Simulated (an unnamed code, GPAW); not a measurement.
# A 5-layer slab of Mo(111): converging a work function, part 2 of 3

How do cutoff, mesh, smearing and the dipole layer change the work function of a 5-layer slab of Mo(111)?

GPAW 26.7.0 and the unnamed code; unnamed-code plane waves; slab in vacuum with a dipole correction, relaxation (the session's first sound run).

So far, upper work function (eV): step 2 (relaxation) 3.74.

### 3. Plane waves, PBE

With the geometry fixed, the planar mean of the potential gives the vacuum level on each side.

This step: GPAW, PAW setups; slab in vacuum (GPAW 26.7.0).

run.py

```python
import json
import numpy as np
from ase import Atoms
from gpaw import GPAW, PW

slab = Atoms(
    ['Mo', 'Mo', 'Mo', 'Mo', 'Mo'],
    positions=[
        [4.45477, 2.57196, 8.00000],
        [0.00000, 0.00000, 8.90933],
        [2.22739, 1.28598, 9.67459],
        [4.45477, 2.57196, 10.47064],
        [-0.00000, -0.00000, 11.27911]],
    cell=[[4.45477, 0.0, 0.0], [2.22739, 3.85795, 0.0], [0.0, 0.0, 19.63731]],
    pbc=[True, True, False])

slab.calc = GPAW(mode=PW(400), xc='PBE', kpts={'size': (8, 8, 1), 'gamma': True},
                 occupations={'name': 'fermi-dirac', 'width': 0.1}, nbands='160%',
                 convergence={'density': 1e-05}, maxiter=200,
                 poissonsolver={'dipolelayer': 'xy'},
                 symmetry={'tolerance': 1e-3}, txt='slab.txt')
result = {}
energy = slab.get_potential_energy()
fermi = slab.calc.get_fermi_level()
v = slab.calc.get_electrostatic_potential().mean((0, 1)) - fermi
n = slab.calc.get_pseudo_density().mean((0, 1))
L = slab.cell[2, 2]
z = np.arange(len(v)) * L / len(v)
low, high = slab.positions[:, 2].min(), slab.positions[:, 2].max()
below, above = np.interp([low - 5.8, high + 5.8], z, v)
slopes = [np.interp(x, z, np.gradient(v, z)) for x in (low - 5.8, high + 5.8)]
eps = np.array([[slab.calc.get_eigenvalues(k, s) for k in range(len(slab.calc.get_ibz_k_points()))]
                for s in range(slab.calc.get_number_of_spins())]) - fermi
top, bottom = eps[eps < 0].max(), eps[eps > 0].min()
dipole = slab.get_dipole_moment()[2]
print(f'energy {energy:.4f} eV, Fermi level {fermi:.4f} eV, dipole {dipole:.5f} e A')
print(f'potential 5.8 A off the faces, from the Fermi level: lower {below:.4f} eV, upper {above:.4f} eV')
print(f'slope of the potential there: lower {slopes[0]:.5f}, upper {slopes[1]:.5f} eV/A')
print(f'nearest levels on the mesh: {top:.4f} and {bottom:.4f} eV')
print('magnetic moment', round(slab.get_magnetic_moment(), 3))
result.update(energy=energy, fermi=fermi, dipole=dipole, below=below, above=above, slopes=slopes, edges=[top, bottom],
              z=z.tolist(), v=v.tolist(), n=n.tolist(), positions=slab.positions.tolist(),
              forces=slab.get_forces(apply_constraint=False).tolist(), moments=slab.get_magnetic_moments().tolist())
json.dump(result, open('result.json', 'w'))
```

On the command line:

```sh
> OMP_NUM_THREADS=1 OPENBLAS_NUM_THREADS=1 python run.py
```

Log:

```text
energy -49.6040 eV, Fermi level 0.3719 eV, dipole -0.01049 e A
potential 5.8 A off the faces, from the Fermi level: lower 3.6258 eV, upper 3.7366 eV
slope of the potential there: lower -0.00015, upper 0.00009 eV/A
nearest levels on the mesh: -0.1194 and 0.0083 eV
magnetic moment 0.0
```

Numbers from this step:

| Item | Value |
| --- | --- |
| dipole along the normal | -0.01049 e·Å |
| levels nearest the Fermi level on the mesh | -0.1194, 0.008268 eV from the Fermi level |
| upper work function | 3.737 eV |
| lower work function | 3.626 eV |

The electrostatic potential energy of an electron (without an applied field's), less the Fermi level, planar mean by z:

```
z (Å)  electrostatic potential energy of an electron (without an applied field's), less the Fermi level, planar mean (eV)
    0                                                                                                                3.68
    1                                                                                                                3.63
    2                                                                                                                3.63
    3                                                                                                                3.63
    4                                                                                                                3.62
    5                                                                                                                3.60
    6                                                                                                                3.37
    7                                                                                                                1.17
    8                                                                                                               -11.7
    9                                                                                                               -15.6
   10                                                                                                               -15.7
   11                                                                                                               -14.0
   12                                                                                                               -1.15
   13                                                                                                                3.25
   14                                                                                                                3.69
   15                                                                                                                3.73
   16                                                                                                                3.74
   17                                                                                                                3.74
   18                                                                                                                3.74
   19                                                                                                                3.74
```

The pseudo valence density, planar mean oscillates, so the rows of the table below give means over windows of 0.5 Å about each position, cut where the curve ends. Its maxima inside the range that stand out by 2 % of the span (Å: e/Å³): 7.98: 0.938, 9.00: 1.08, 9.61: 1.11, 10.43: 1.11, 11.25: 0.983. Its minima: 8.39: 0.740, 9.20: 0.967, 10.02: 0.932, 10.84: 0.858.

The pseudo valence density, planar mean by z; means over each step:

z (Å), pseudo valence density, planar mean (e/Å³) and a bar:
```
      4.0       0.00 
      4.5       0.00 
      5.0       0.00 
      5.5       0.00 
      6.0       0.01 
      6.5       0.02 #
      7.0       0.09 ###
      7.5       0.37 ###########
      8.0       0.85 #########################
      8.5       0.83 ########################
      9.0       1.02 ##############################
      9.5       1.03 ##############################
     10.0       1.00 #############################
     10.5       1.03 ##############################
     11.0       0.92 ###########################
     11.5       0.70 ####################
     12.0       0.21 ######
     12.5       0.05 #
     13.0       0.02 
     13.5       0.00 
     14.0       0.00 
     14.5       0.00 
     15.0       0.00 
     15.5       0.00
```

Force by atom:

```
atom  x (eV/Å)  y (eV/Å)  z (eV/Å)  size
 Mo1      0.00      0.00      1.52  1.52
 Mo2      0.00      0.00     -1.62  1.62
 Mo3      0.00      0.00      0.00  0.00
 Mo4      0.00      0.00      0.03  0.03
 Mo5      0.00      0.00      0.07  0.07
```

The potential is flat to 1.5e-4 eV/Å where it is read, so the vacuum is wide enough. The geometry is the other program's minimum; here the largest force on a free atom is 0.070 eV/Å.

### 4. Cutoff 200

The cutoff limits how sharply the smooth valence waves can vary, which tells mostly near the atoms.

Changes to run.py since step 3:

```diff
@@ -16,3 +16,3 @@
 
-slab.calc = GPAW(mode=PW(400), xc='PBE', kpts={'size': (8, 8, 1), 'gamma': True},
+slab.calc = GPAW(mode=PW(200), xc='PBE', kpts={'size': (8, 8, 1), 'gamma': True},
                  occupations={'name': 'fermi-dirac', 'width': 0.1}, nbands='160%',
```

Log:

```text
energy -44.8842 eV, Fermi level 0.3850 eV, dipole -0.01040 e A
potential 5.8 A off the faces, from the Fermi level: lower 3.6408 eV, upper 3.7493 eV
slope of the potential there: lower -0.00080, upper 0.00061 eV/A
nearest levels on the mesh: -0.1203 and 0.0071 eV
magnetic moment 0.0
```

The run finished. A setting was moved off its sound value on purpose, so it serves as a test and not as the result.

The fault put into the input: a cutoff under that of the base run: the energy of the cell lies 4.7 eV from the base value (ecut = 200).

The two runs compared:

```
                     quantity   this run  sound run  difference
dipole along the normal (e·Å)  -0.010399  -0.010490      9.1e-5
     upper work function (eV)     3.7493     3.7366      0.0127
     lower work function (eV)     3.6408     3.6258      0.0150
```

### 5. Cutoff 300

The cutoff limits how sharply the smooth valence waves can vary, which tells mostly near the atoms.

Changes to run.py since step 4:

```diff
@@ -16,3 +16,3 @@
 
-slab.calc = GPAW(mode=PW(200), xc='PBE', kpts={'size': (8, 8, 1), 'gamma': True},
+slab.calc = GPAW(mode=PW(300), xc='PBE', kpts={'size': (8, 8, 1), 'gamma': True},
                  occupations={'name': 'fermi-dirac', 'width': 0.1}, nbands='160%',
```

Log:

```text
energy -48.6149 eV, Fermi level 0.3759 eV, dipole -0.01051 e A
potential 5.8 A off the faces, from the Fermi level: lower 3.6294 eV, upper 3.7404 eV
slope of the potential there: lower -0.00034, upper 0.00045 eV/A
nearest levels on the mesh: -0.1190 and 0.0072 eV
magnetic moment 0.0
```

The run finished. A setting was moved off its sound value on purpose, so it serves as a test and not as the result.

The fault put into the input: a cutoff under that of the base run: the energy of the cell lies 0.99 eV from the base value (ecut = 300).

The two runs compared:

```
                     quantity   this run  sound run  difference
dipole along the normal (e·Å)  -0.010508  -0.010490     -1.8e-5
     upper work function (eV)     3.7404     3.7366     0.00382
     lower work function (eV)     3.6294     3.6258     0.00355
```

### 6. Cutoff 700: ecut = 700

The cutoff limits how sharply the smooth valence waves can vary, which tells mostly near the atoms.

Changes to run.py since step 5:

```diff
@@ -16,3 +16,3 @@
 
-slab.calc = GPAW(mode=PW(300), xc='PBE', kpts={'size': (8, 8, 1), 'gamma': True},
+slab.calc = GPAW(mode=PW(700), xc='PBE', kpts={'size': (8, 8, 1), 'gamma': True},
                  occupations={'name': 'fermi-dirac', 'width': 0.1}, nbands='160%',
```

Log:

```text
energy -49.7356 eV, Fermi level 0.3717 eV, dipole -0.01049 e A
potential 5.8 A off the faces, from the Fermi level: lower 3.6253 eV, upper 3.7357 eV
slope of the potential there: lower -0.00014, upper 0.00012 eV/A
nearest levels on the mesh: -0.1193 and 0.0084 eV
magnetic moment 0.0
```

Numbers from this step:

- levels nearest the Fermi level on the mesh: -0.1193, 0.008448 eV from the Fermi level
- upper work function: 3.736 eV
- lower work function: 3.625 eV

The electrostatic potential energy of an electron (without an applied field's), less the Fermi level, planar mean by z:

z (Å), electrostatic potential energy of an electron (without an applied field's), less the Fermi level, planar mean (eV) and a bar from the least value:
```
      0.0        3.7 ##############################
      0.5        3.6 ##############################
      1.0        3.6 ##############################
      1.5        3.6 ##############################
      2.0        3.6 ##############################
      2.5        3.6 ##############################
      3.0        3.6 ##############################
      3.5        3.6 ##############################
      4.0        3.6 ##############################
      4.5        3.6 ##############################
      5.0        3.6 ##############################
      5.5        3.5 ##############################
      6.0        3.4 #############################
      6.5        2.8 #############################
      7.0        1.2 ##########################
      7.5       -4.1 ##################
      8.0      -11.7 #######
      8.5      -12.7 #####
      9.0      -15.6 #
      9.5      -16.3 
     10.0      -15.7 #
     10.5      -15.8 #
     11.0      -14.0 ####
     11.5       -9.5 ##########
     12.0       -1.1 #######################
     12.5        2.2 ############################
     13.0        3.3 #############################
     13.5        3.6 ##############################
     14.0        3.7 ##############################
     14.5        3.7 ##############################
     15.0        3.7 ##############################
     15.5        3.7 ##############################
     16.0        3.7 ##############################
     16.5        3.7 ##############################
     17.0        3.7 ##############################
     17.5        3.7 ##############################
     18.0        3.7 ##############################
     18.5        3.7 ##############################
     19.0        3.7 ##############################
     19.5        3.7 ##############################
```

The pseudo valence density, planar mean oscillates, so the rows of the table below give means over windows of 0.5 Å about each position, cut where the curve ends. Its maxima inside the range that stand out by 2 % of the span (Å: e/Å³): 8.02: 0.949, 9.00: 1.08, 9.66: 1.12, 10.47: 1.11, 11.29: 0.972. Its minima: 8.51: 0.753, 9.33: 0.952, 10.15: 0.941, 10.96: 0.859.

The pseudo valence density, planar mean by z; means over each step:

z (Å), pseudo valence density, planar mean (e/Å³) and a bar:
```
      4.0       0.00 
      4.5       0.00 
      5.0       0.00 
      5.5       0.00 
      6.0       0.01 
      6.5       0.02 #
      7.0       0.09 ###
      7.5       0.37 ###########
      8.0       0.85 #########################
      8.5       0.83 ########################
      9.0       1.03 ##############################
      9.5       1.04 ##############################
     10.0       0.99 #############################
     10.5       1.03 ##############################
     11.0       0.91 ##########################
     11.5       0.71 #####################
     12.0       0.20 ######
     12.5       0.05 #
     13.0       0.01 
     13.5       0.00 
     14.0       0.00 
     14.5       0.00 
     15.0       0.00 
     15.5       0.00
```

Force by atom:

```
atom  x (eV/Å)  y (eV/Å)  z (eV/Å)  size
 Mo1      0.00      0.00      1.52  1.52
 Mo2      0.00      0.00     -1.62  1.62
 Mo3      0.00      0.00      0.00  0.00
 Mo4      0.00      0.00      0.03  0.03
 Mo5      0.00      0.00      0.07  0.07
```

The upper face's work function is 3.736 eV, against 3.737 eV in the first plane-wave PBE run at this geometry.

### 7. K mesh 3×3

The mesh in the plane samples the bands: a metal's Fermi level needs it dense, and band edges must lie on it.

Changes to run.py since step 6:

```diff
@@ -16,3 +16,3 @@
 
-slab.calc = GPAW(mode=PW(700), xc='PBE', kpts={'size': (8, 8, 1), 'gamma': True},
+slab.calc = GPAW(mode=PW(400), xc='PBE', kpts={'size': (3, 3, 1), 'gamma': True},
                  occupations={'name': 'fermi-dirac', 'width': 0.1}, nbands='160%',
```

Log:

```text
energy -49.6446 eV, Fermi level 0.3615 eV, dipole -0.00582 e A
potential 5.8 A off the faces, from the Fermi level: lower 3.6606 eV, upper 3.7222 eV
slope of the potential there: lower -0.00016, upper 0.00013 eV/A
nearest levels on the mesh: -0.1303 and 0.0706 eV
magnetic moment 0.0
```

The run finished with changed settings (kpts = [3, 3]); it serves as a test.

Side by side:

```
                     quantity    this run  sound run  difference
dipole along the normal (e·Å)  -0.0058247  -0.010490     0.00466
     upper work function (eV)      3.7222     3.7366     -0.0144
     lower work function (eV)      3.6606     3.6258      0.0347
```

One result that differs is the lower work function, 3.66 eV against 3.63 eV.

### 8. K mesh 5×5

The mesh in the plane samples the bands: a metal's Fermi level needs it dense, and band edges must lie on it.

Changes to run.py since step 7:

```diff
@@ -16,3 +16,3 @@
 
-slab.calc = GPAW(mode=PW(400), xc='PBE', kpts={'size': (3, 3, 1), 'gamma': True},
+slab.calc = GPAW(mode=PW(400), xc='PBE', kpts={'size': (5, 5, 1), 'gamma': True},
                  occupations={'name': 'fermi-dirac', 'width': 0.1}, nbands='160%',
```

Log:

```text
energy -49.5500 eV, Fermi level 0.3826 eV, dipole -0.01108 e A
potential 5.8 A off the faces, from the Fermi level: lower 3.6131 eV, upper 3.7301 eV
slope of the potential there: lower -0.00015, upper 0.00009 eV/A
nearest levels on the mesh: -0.0382 and 0.1966 eV
magnetic moment 0.0
```

The run finished with changed settings (kpts = [5, 5]); it serves as a test.

Side by side:

```
                     quantity   this run  sound run  difference
dipole along the normal (e·Å)  -0.011085  -0.010490     -6.0e-4
     upper work function (eV)     3.7301     3.7366    -0.00648
     lower work function (eV)     3.6131     3.6258     -0.0128
```

(Continued in part 3 of 3.)

[Logs are printed without paths, hosts, clocks, repeated set-up lines and the standing remarks that a program may print on its own settings, such as how far it seeks lower states.]

[Hosts, paths, dates, database ids (printed as entryN), source tags and the programs' standing remarks are cut or masked in the printed files.]
